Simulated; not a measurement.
# Void in SiC (68 atoms): cheaper and dearer calculations compared, part 2 of 4

Aim: see how far forces, energy, pressure and gap of void in SiC (68 atoms) move when the settings change, and what each change costs. A setting counts as converged where the r.m.s. difference of forces stays under 1 % of the r.m.s. force.

Kohn-Sham DFT, PBE, PAW (set soft_2), plane waves.

So far. Step 2 (Plane-wave single point): The r.m.s. force component of 0.67 eV/Å and the pressure of 1.9 GPa set the scale for the differences below.

**3. Support functions high**

The cell is solved in localised support functions. The level high gives here a grid of 54×54×60 points and a radius of 4.17 Å.

This step: Kohn-Sham DFT, PBE, PAW (set soft_2), localised support functions (high).

The input, input.yaml:

```yaml
crystal:
  lattice:
    - [9.228, 0.0, 0.0]
    - [-4.614, 7.99168, 0.0]
    - [0.0, 0.0, 10.096]
  atoms:
    [... the 68 atom lines of step 2 ...]
magnetization:
  spin_polarized: true
kpoints:
  mp_grid: { grid: [2, 2, 1] }
hamiltonian:
  xc: pbe
scf:
  occupations: { method: fermi_dirac, width: 0.025 }
  eigensolver: { kind: { support_functions: { accuracy: high } } }
  max_iter: 150
  lower_state_search: "off"
output:
  forces: true
  stress: true
  eigenvalues: true
```

Started as:

```console
$ dft run input.yaml --threads 4 --pin off --max-ram 8192MiB --backend cpu --events-out ev --progress --plain --runs-dir out
```

Numbers of over 12 decimals in the logs are rounded to 6 here.

Output:

```text
Warning: scf.eigensolver.kind.support_functions: disabling space-group detection — the functions' gradient is summed over unrotated k-points, so no spatial operation reduces the k-mesh or symmetrises the density; time reversal is kept, so that k and −k are solved as one point where they differ and the mesh holds both, and exact exchange and, on two spinor components, a DFT+U term hold to it where the run has them: [...]
settings of this run that can trade accuracy for cost: scf.eigensolver.kind.support_functions [...]
no check for spin states of lower energy is made in this run (scf.lower_state_search: off)
[...]
Crystal: 68 atoms, lattice volume = 744.552 Å³
Basis set: ecut = 420 eV, 14493 PW (Γ), exchange–correlation on 144×144×150 points (8 copies of the dense FFT grid, shifted against one another)
Bands: 167, of which v1, the nominal top of the filled ones, is band 136 counted from 1 (135 counted from 0)
Symmetry: 1 space group operations
k-points: 4
[...]
Starting moments: Σ|m| = 4.8 μB on 8 of 68 sites
Other spin states: not tried
[...]
Eigensolver: Support functions (high, 54×54×60 points, laid for a spacing of at most 0.176269 Å, radius 4.165352 Å, 1 species' potentials softened for the grid, 2 wholly corrected for its errors in the mean over positions, 2 with the egg-box correction, energy correction by stochastic trace)
[...]
SCF iter   1: F=—  HF=-30186.046785 eV  |F-HF|=—  |Δ(HF+E_count)|=         —  Δρ=7.49e-2 (↑7.30e-2 ↓7.49e-2)  dr2=2.20e2  dr2_m=3.20e-1  M=1.609 μB ∫|m|=2.104 μB  β_m=0.80  ethr=1.00e-1
[...]
SCF iter   2: F=—  HF=-30150.469617 eV  |F-HF|=—  |Δ(HF+E_count)|=    3.56e1  Δρ=3.02e-2 (↑3.02e-2 ↓2.81e-2)  dr2=1.82e1  dr2_m=8.07e-2  M=1.167 μB ∫|m|=1.387 μB  β_m=0.80  ethr=8.10e-2
[...]
SCF iter   6: F=—  HF=-30148.845282 eV  |F-HF|=—  |Δ(HF+E_count)|=   1.94e-2  Δρ=1.39e-3 (↑1.38e-3 ↓1.39e-3)  dr2=3.41e-2  dr2_m=1.01e-2  M=1.974 μB ∫|m|=2.141 μB  β_m=1.20  ethr=8.90e-5
[...]
SCF iter   8: F=—  HF=-30148.879886 eV  |F-HF|=—  |Δ(HF+E_count)|=   7.35e-3  Δρ=4.65e-4 (↑3.74e-4 ↓4.65e-4)  dr2=1.20e-2  dr2_m=6.65e-4  M=1.988 μB ∫|m|=2.354 μB  β_m=1.20  ethr=8.77e-6  κ⁻¹=4.9e-1(r=2)
[...]
SCF iter  18: F=—  HF=-30148.882863 eV  |F-HF|=—  |Δ(HF+E_count)|=   6.57e-5  Δρ=4.34e-7 (↑4.34e-7 ↓2.89e-7)  dr2=8.71e-9  dr2_m=3.99e-10  M=1.987 μB ∫|m|=2.447 μB  β_m=1.20  ethr=1.13e-11  κ⁻¹=1.8e-5(r=8)
SCF iter  19: F=-30148.882922 eV  HF=-30148.882922 eV  |F-HF|=1.19e-9  |Δ(HF+E_count)|=   5.88e-5  Δρ=1.62e-7 (↑1.42e-7 ↓1.62e-7)  dr2=1.80e-9  dr2_m=3.33e-11  M=1.987 μB ∫|m|=2.447 μB  ethr=3.20e-12
SCF 1 converged in 19 iterations: F = -30148.884461 eV  dr2 = 1.80e-9
[...]
this state was not tested for a lower state beside it, because the mixer in use, unlike msr1, does not test its closes by its own steps (another_mixer; see scf.mixing.algorithm and scf.lower_state_search)
SCF converged after 19 iterations
Magnetization: 1.9870 μB (136.9935 up, 135.0065 down)
Absolute magnetization: 2.4516 μB (∫|ρ↑−ρ↓|, with the PAW one-centre terms)
[...]
Per-site moments (μB) at R_I (Å): [(0.00221688, 0.776117), (0.019321, 0.761810), (0.00136796, 0.762721), (0.000103929, 0.767940), (-0.000219138, 0.758340), [...]
Free energy (F): -30148.884461 eV
[...]
Internal energy: -30148.881937 eV  (E = F + TS)
E sigma→0 (E₀):  -30148.883199 eV
Entropy (-TS):   -0.002525 eV (-0.037 meV/atom)
Fermi energy:    9.431241 eV
[...]
Σ components = -30148.884461   (vs F -30148.884461, Δ=0.00e0)
--- Forces (eV/Å), atoms counted from 1 ---
  atom   1  Si     0.24673470     0.21397015     0.32264064
  atom   2  C     -1.08004582    -0.43875946    -0.63742525
  atom   3  Si    -0.23659769     0.40861845     1.29608084
  atom   4  C      0.13083114    -0.53510786    -0.09153279
[...]
atom  68  C      0.56734298    -0.95170040    -1.19286510
  max |Σ_I F_I| component: 3.15e-4 eV/Å
--- Stress (GPa, compression-positive) ---
        2.151833       0.015823      -0.398401
        0.015823       1.706333      -0.114945
       -0.398401      -0.114945       1.855489
  P = ⅓ Tr σ = 1.9046 GPa (19.046 kbar)
--- Band table (eV; the first three rows and the last of 8) ---
[...]
```

Elapsed: 8.9 min, on 4 threads of Arm Neoverse V2, shared host; peak memory 3.8 GiB.

The program notes that the band table was not solved further than the SCF left it, the stability of the SCF solution was not settled and it switched symmetry off.

Keys that differ from the reference: support_functions.accuracy = "high" and scf.max_iter = 150.

Forces differ from the reference by 0.21 meV/Å r.m.s., 0.031 % of their size, well within a tolerance of 1 %; the energy by -1.8 meV/atom. It took 8.9 min and 19 cycles; the reference's time can't be set against it, since the two runs asked for unlike analyses.

**4. Functional RPBE**

This functional strengthens the gradient correction of exchange, which tends to weaken binding against PBE.

This step: Kohn-Sham DFT, RPBE, PAW (set soft_2), plane waves.

input.yaml, the sections that differ from step 3:

```yaml
hamiltonian:
  xc: rpbe
scf:
  occupations: { method: fermi_dirac, width: 0.025 }
  lower_state_search: "off"
output:
  forces: true
  stress: true
  populations: true
  dos:
    method: { smearing: { sigma: 0.15 } }
    de: 0.1
    projected: { site_lists: { C: [C], Si: [Si] } }
  eigenvalues: true
# crystal, magnetization, kpoints: as in step 3
```

Output:

```text
[...]
Crystal: 68 atoms, lattice volume = 744.552 Å³
Basis set: ecut = 420 eV, 14493 PW (Γ), exchange–correlation on 128×128×144 points (8 copies of the dense FFT grid, shifted against one another)
Bands: 207, of which v1, the nominal top of the filled ones, is band 136 counted from 1 (135 counted from 0)
Symmetry: 1 space group operations
[...]
k-points: 4
[...]
Starting moments: Σ|m| = 4.8 μB on 8 of 68 sites
[...]
SCF iter   1: F=—  HF=-30354.439298 eV  |F-HF|=—  |Δ(HF+E_count)|=         —  Δρ=7.45e-2 (↑7.28e-2 ↓7.45e-2)  dr2=2.15e2  dr2_m=2.84e-1  M=1.847 μB ∫|m|=2.365 μB  β_m=0.30  ethr=3.10e-3  ⟨swp⟩=6.2  Hψ=7276  notcnv=0  defer=338
[...]
SCF iter   3: F=—  HF=-30296.013355 eV  |F-HF|=—  |Δ(HF+E_count)|=    2.10e1  Δρ=1.62e-2 (↑1.60e-2 ↓1.62e-2)  dr2=5.90e0  dr2_m=1.10e-1  M=1.922 μB ∫|m|=2.213 μB  β_m=0.30  ethr=3.10e-3  ⟨swp⟩=4.0  Hψ=2334  notcnv=0  defer=521
[...]
SCF iter  12: F=—  HF=-30295.818464 eV  |F-HF|=—  |Δ(HF+E_count)|=   7.14e-3  Δρ=1.09e-3 (↑1.09e-3 ↓1.01e-3)  dr2=4.20e-4  dr2_m=7.48e-3  M=2.006 μB ∫|m|=2.233 μB  β_m=0.30  ethr=8.59e-7  ⟨swp⟩=3.0  Hψ=2177  notcnv=0  defer=520
[...]
SCF iter  15: F=—  HF=-30295.841698 eV  |F-HF|=—  |Δ(HF+E_count)|=   7.46e-3  Δρ=4.23e-4 (↑3.81e-4 ↓4.23e-4)  dr2=2.71e-4  dr2_m=1.08e-3  M=1.993 μB ∫|m|=2.407 μB  β_m=0.84  ethr=1.47e-7  ⟨swp⟩=3.1  Hψ=3080  notcnv=0  defer=520
[...]
SCF iter  24: F=-30295.847142 eV  HF=-30295.847142 eV  |F-HF|=2.36e-9  |Δ(HF+E_count)|=   1.82e-8  Δρ=1.06e-6 (↑1.06e-6 ↓5.75e-7)  dr2=8.86e-9  dr2_m=4.19e-9  M=1.993 μB ∫|m|=2.550 μB  β_m=0.97  ethr=7.23e-12  ⟨swp⟩=1.0  Hψ=3871  notcnv=0
SCF iter  25: F=-30295.847142 eV  HF=-30295.847142 eV  |F-HF|=4.58e-9  |Δ(HF+E_count)|=   1.46e-8  Δρ=6.68e-7 (↑2.55e-7 ↓6.68e-7)  dr2=7.47e-9  dr2_m=9.65e-10  M=1.993 μB ∫|m|=2.550 μB  ethr=3.26e-12  ⟨swp⟩=1.0  Hψ=4067  notcnv=0
SCF 1 converged in 25 iterations: F = -30295.847142 eV  dr2 = 7.47e-9
[...]
SCF converged after 25 iterations
Magnetization: 1.9932 μB (136.9966 up, 135.0034 down)
Absolute magnetization: 2.5549 μB (∫|ρ↑−ρ↓|, with the PAW one-centre terms)
[...]
Per-site moments (μB) at R_I (Å): [(0.00224704, 0.776117), (0.019490, 0.761810), (0.00120229, 0.762721), (0.000106325, 0.767940), (-0.000201332, 0.758340), [...]
Free energy (F): -30295.847142 eV
[...]
Internal energy: -30295.845294 eV  (E = F + TS)
E sigma→0 (E₀):  -30295.846218 eV
Entropy (-TS):   -0.001848 eV (-0.027 meV/atom)
Fermi energy:    9.545611 eV
[...]
Σ components = -30295.847142   (vs F -30295.847142, Δ=0.00e0)
--- Forces (eV/Å), atoms counted from 1 ---
  atom   1  Si     0.24960679     0.21714341     0.31472561
  atom   2  C     -1.09061700    -0.44199211    -0.63980231
  atom   3  Si    -0.25362535     0.41002421     1.28706090
  atom   4  C      0.13477344    -0.54002321    -0.08414625
[...]
atom  68  C      0.57458506    -0.96452333    -1.21513543
  max |Σ_I F_I| component: 5.34e-5 eV/Å
--- Stress (GPa, compression-positive) ---
        5.290057       0.035316      -0.411501
        0.035316       4.822462      -0.112316
       -0.411501      -0.112316       4.803438
  P = ⅓ Tr σ = 4.9720 GPa (49.720 kbar)
--- Band table (eV; the first three rows and the last of 8) ---
[...]
--- Löwdin populations: 68 sites ---
  site symbol       q [e]    m [muB]
     0     Si      2.9328     0.0038
     1      C      5.0058     0.0326
     2     Si      2.9142    -0.0072
[...]
67      C      4.9694     0.0051
  spilling = 0.010502 (of n_electrons = 272.000000)
```

Wall time 68 s (4 threads); peak memory 3.6 GiB; 4.4 min of CPU time.

The program notes that starting moments were not kept.

Forces differ from the reference by 24 meV/Å r.m.s., 3.5 % of their size; the pressure by +3.1 GPa and the gap by +0.016 eV.

**5. Cutoff 300 eV**

A lower cutoff means fewer plane waves; the question is what that does to the forces. It goes from 420 to 300 eV.

This step: Kohn-Sham DFT, PBE, PAW (set soft_2), plane waves.

input.yaml, the sections that differ from step 4:

```yaml
hamiltonian:
  xc: pbe
output:
  forces: true
  stress: true
  populations: intrinsic
  dos:
    method: { smearing: { sigma: 0.1 } }
    de: 0.1
    projected: { site_lists: { C: [C], Si: [Si] } }
  eigenvalues: true
basis:
  ecutwfc: "300 eV"
# crystal, magnetization, kpoints, scf: as in step 4
```

Output:

```text
Warning: basis.ecutwfc = 300 eV is below the records' recommended 420 eV, and the density's cutoff is lower with it unless basis.ecutrho_ratio is high enough to keep the records' density cutoff: compare with a run at a higher cutoff
[...]
Crystal: 68 atoms, lattice volume = 744.552 Å³
Basis set: ecut = 300 eV, 8819 PW (Γ), exchange–correlation on 108×108×120 points (8 copies of the dense FFT grid, shifted against one another)
Bands: 207, of which v1, the nominal top of the filled ones, is band 136 counted from 1 (135 counted from 0)
Symmetry: 1 space group operations
[...]
k-points: 4
[...]
Starting moments: Σ|m| = 4.8 μB on 8 of 68 sites
[...]
SCF iter   1: F=—  HF=-30203.127355 eV  |F-HF|=—  |Δ(HF+E_count)|=         —  Δρ=7.39e-2 (↑7.22e-2 ↓7.39e-2)  dr2=2.12e2  dr2_m=2.86e-1  M=1.850 μB ∫|m|=2.336 μB  β_m=0.30  ethr=3.10e-3  ⟨swp⟩=6.0  Hψ=7192  notcnv=0  defer=347
[...]
SCF iter  23: F=-30143.989264 eV  HF=-30143.989264 eV  |F-HF|=1.77e-9  |Δ(HF+E_count)|=   1.37e-8  Δρ=3.94e-7 (↑3.94e-7 ↓3.86e-7)  dr2=4.01e-9  dr2_m=5.67e-10  M=1.985 μB ∫|m|=2.440 μB  ethr=1.16e-11  ⟨swp⟩=1.2  Hψ=3782  notcnv=0
SCF 1 converged in 23 iterations: F = -30143.989264 eV  dr2 = 4.01e-9
[...]
SCF converged after 23 iterations
Magnetization: 1.9853 μB (136.9927 up, 135.0073 down)
Absolute magnetization: 2.4447 μB (∫|ρ↑−ρ↓|, with the PAW one-centre terms)
[...]
Per-site moments (μB) at R_I (Å): [(0.00225554, 0.776117), (0.019484, 0.761810), (0.00143063, 0.762721), (0.00012025, 0.767940), (-0.000238892, 0.758340), [...]
Free energy (F): -30143.989264 eV
[...]
Internal energy: -30143.986586 eV  (E = F + TS)
E sigma→0 (E₀):  -30143.987925 eV
Entropy (-TS):   -0.002678 eV (-0.039 meV/atom)
Fermi energy:    9.444529 eV
[...]
--- Forces (eV/Å), atoms counted from 1 ---
  atom   1  Si     0.24774400     0.21744086     0.31517947
  atom   2  C     -1.10005351    -0.44634351    -0.63469983
  atom   3  Si    -0.24487679     0.41316939     1.28741254
  atom   4  C      0.12946351    -0.54192515    -0.07617890
  atom   5  Si     0.06342968     1.16628413    -0.75356106
  atom   6  C     -1.28524643    -1.40197952     0.57571907
  atom   7  Si     0.86052437     0.71031036    -1.17890785
  atom   8  C      0.33266199    -0.79067165     0.34201919
  atom   9  Si     0.82728661     0.19901428    -0.38021652
  atom  10  C     -0.61979767     0.70940027    -0.48174724
  atom  11  Si     1.07732763    -0.76296623     0.41766710
  atom  12  C     -0.33558071     0.34876976    -0.66013547
  atom  13  Si     0.77511200    -0.88545616    -0.41389214
  atom  14  C     -0.30086124     0.22345468     0.07038454
[...]
atom  67  Si    -0.24379544     0.21792734    -1.03873618
  atom  68  C      0.57136247    -0.96736987    -1.20402004
  max |Σ_I F_I| component: 1.45e-4 eV/Å
--- Stress (GPa, compression-positive) ---
        2.429662       0.032751      -0.400422
        0.032751       1.978878      -0.117769
       -0.400421      -0.117769       2.036375
  P = ⅓ Tr σ = 2.1483 GPa (21.483 kbar)
--- Band table (eV; the first three rows and the last of 8) ---
[...]
--- intrinsic populations: 68 sites ---
  site symbol       q [e]    m [muB]
     0     Si      2.9622     0.0038
     1      C      5.0572     0.0342
     2     Si      2.9454    -0.0068
[...]
67      C      5.0203     0.0062
  spilling = 0.000000 (of n_electrons = 272.000000)
```

It took 42 s on 4 threads; peak memory 2.3 GiB; 2.7 min of CPU time.

The program notes that the cutoff lies under the one recommended for these potentials.

Forces differ from the reference by 12 meV/Å r.m.s., 1.8 % of their size, over a tolerance of 1 %; the energy by +70 meV/atom and the pressure by +0.24 GPa. The setting is coarser than the default on purpose.

**6. Support functions low**

The cell is solved in localised support functions. The level low gives here a grid of 48×48×48 points and a radius of 3.48 Å.

This step: Kohn-Sham DFT, PBE, PAW (set soft_2), localised support functions (low).

input.yaml, the sections that differ from step 5:

```yaml
scf:
  occupations: { method: fermi_dirac, width: 0.025 }
  eigensolver: { kind: { support_functions: { accuracy: low } } }
  max_iter: 150
  lower_state_search: "off"
output:
  forces: true
  stress: true
  eigenvalues: true
# crystal, magnetization, kpoints, hamiltonian: as in step 5
# basis: removed
```

Output:

```text
[...]
no check for spin states of lower energy is made in this run (scf.lower_state_search: off)
[...]
Crystal: 68 atoms, lattice volume = 744.552 Å³
Basis set: ecut = 420 eV, 14493 PW (Γ), exchange–correlation on 128×128×144 points (8 copies of the dense FFT grid, shifted against one another)
Bands: 167, of which v1, the nominal top of the filled ones, is band 136 counted from 1 (135 counted from 0)
Symmetry: 1 space group operations
k-points: 4
[...]
Starting moments: Σ|m| = 4.8 μB on 8 of 68 sites
Other spin states: not tried
[...]
Eigensolver: Support functions (low, 48×48×48 points, laid for a spacing of at most 0.228497 Å, radius 3.480359 Å, 2 species' potentials softened for the grid, 2 wholly corrected for its errors in the mean over positions, 2 with the egg-box correction, energy correction by stochastic trace)
[...]
SCF iter   1: F=—  HF=-30185.860221 eV  |F-HF|=—  |Δ(HF+E_count)|=         —  Δρ=7.44e-2 (↑7.26e-2 ↓7.44e-2)  dr2=2.18e2  dr2_m=3.21e-1  M=1.629 μB ∫|m|=2.119 μB  β_m=0.80  ethr=1.00e-1
[...]
SCF iter   2: F=—  HF=-30149.913224 eV  |F-HF|=—  |Δ(HF+E_count)|=    3.59e1  Δρ=2.98e-2 (↑2.98e-2 ↓2.77e-2)  dr2=1.79e1  dr2_m=7.99e-2  M=1.209 μB ∫|m|=1.426 μB  β_m=0.80  ethr=8.01e-2
[...]
SCF iter   6: F=—  HF=-30148.811001 eV  |F-HF|=—  |Δ(HF+E_count)|=   2.87e-2  Δρ=1.39e-3 (↑1.35e-3 ↓1.39e-3)  dr2=3.24e-2  dr2_m=9.99e-3  M=1.972 μB ∫|m|=2.139 μB  β_m=1.20  ethr=8.50e-5
[...]
SCF iter   8: F=—  HF=-30148.859458 eV  |F-HF|=—  |Δ(HF+E_count)|=   1.02e-2  Δρ=4.52e-4 (↑3.68e-4 ↓4.52e-4)  dr2=1.14e-2  dr2_m=6.50e-4  M=1.988 μB ∫|m|=2.353 μB  β_m=1.20  ethr=8.50e-6  κ⁻¹=5.3e-1(r=2)
[...]
SCF iter  13: F=—  HF=-30148.867464 eV  |F-HF|=—  |Δ(HF+E_count)|=   8.34e-4  Δρ=1.66e-5 (↑1.55e-5 ↓1.66e-5)  dr2=2.35e-5  dr2_m=7.81e-7  M=1.987 μB ∫|m|=2.450 μB  β_m=1.20  ethr=3.54e-8  κ⁻¹=1.2e-3(r=7)
SCF iter  14: F=-30148.868165 eV  HF=-30148.868167 eV  |F-HF|=2.07e-6  |Δ(HF+E_count)|=   7.03e-4  Δρ=8.41e-6 (↑6.15e-6 ↓8.41e-6)  dr2=3.74e-6  dr2_m=6.96e-8  M=1.987 μB ∫|m|=2.447 μB  ethr=8.66e-9
SCF 1 converged in 14 iterations: F = -30148.883804 eV  dr2 = 3.74e-6
[...]
SCF converged after 14 iterations
Magnetization: 1.9871 μB (136.9935 up, 135.0065 down)
Absolute magnetization: 2.4512 μB (∫|ρ↑−ρ↓|, with the PAW one-centre terms)
[...]
Per-site moments (μB) at R_I (Å): [(0.00221681, 0.776117), (0.019321, 0.761810), (0.00136997, 0.762721), (0.000106623, 0.767940), (-0.000216919, 0.758340), [...]
Free energy (F): -30148.883804 eV
[...]
Internal energy: -30148.881290 eV  (E = F + TS)
E sigma→0 (E₀):  -30148.882547 eV
Entropy (-TS):   -0.002514 eV (-0.037 meV/atom)
Fermi energy:    9.431548 eV
[...]
Σ components = -30148.883804   (vs F -30148.883804, Δ=0.00e0)
--- Forces (eV/Å), atoms counted from 1 ---
  atom   1  Si     0.24688377     0.21413310     0.32233533
  atom   2  C     -1.08014569    -0.43871810    -0.63775810
  atom   3  Si    -0.23656535     0.40837841     1.29654200
  atom   4  C      0.13087469    -0.53536100    -0.09192808
[...]
atom  68  C      0.56777564    -0.95186644    -1.19277709
  max |Σ_I F_I| component: 8.68e-3 eV/Å
--- Stress (GPa, compression-positive) ---
        2.158684       0.015493      -0.398668
        0.015491       1.713368      -0.114989
       -0.398668      -0.114988       1.855469
  P = ⅓ Tr σ = 1.9092 GPa (19.092 kbar)
--- Band table (eV; the first three rows and the last of 8) ---
[...]
```

The job ended after 3.7 min (4 threads; peak memory 2 GiB).

Keys that differ from the reference: support_functions.accuracy = "low" and scf.max_iter = 150.

Forces differ from the reference by 0.39 meV/Å r.m.s., 0.058 % of their size, well within a tolerance of 1 %; the energy by -1.8 meV/atom. It took 3.7 min and 14 cycles; the reference's time can't be set against it, since the two runs asked for unlike analyses.

[end of part 2 of 4]

[Logs are printed without paths, hosts, clocks, repeated set-up lines and the standing remarks that a program may print on its own settings, such as how far it seeks lower states.]

[Hosts, paths, dates, database ids (printed as entryN), source tags and the programs' standing remarks are cut or masked in the printed files.]
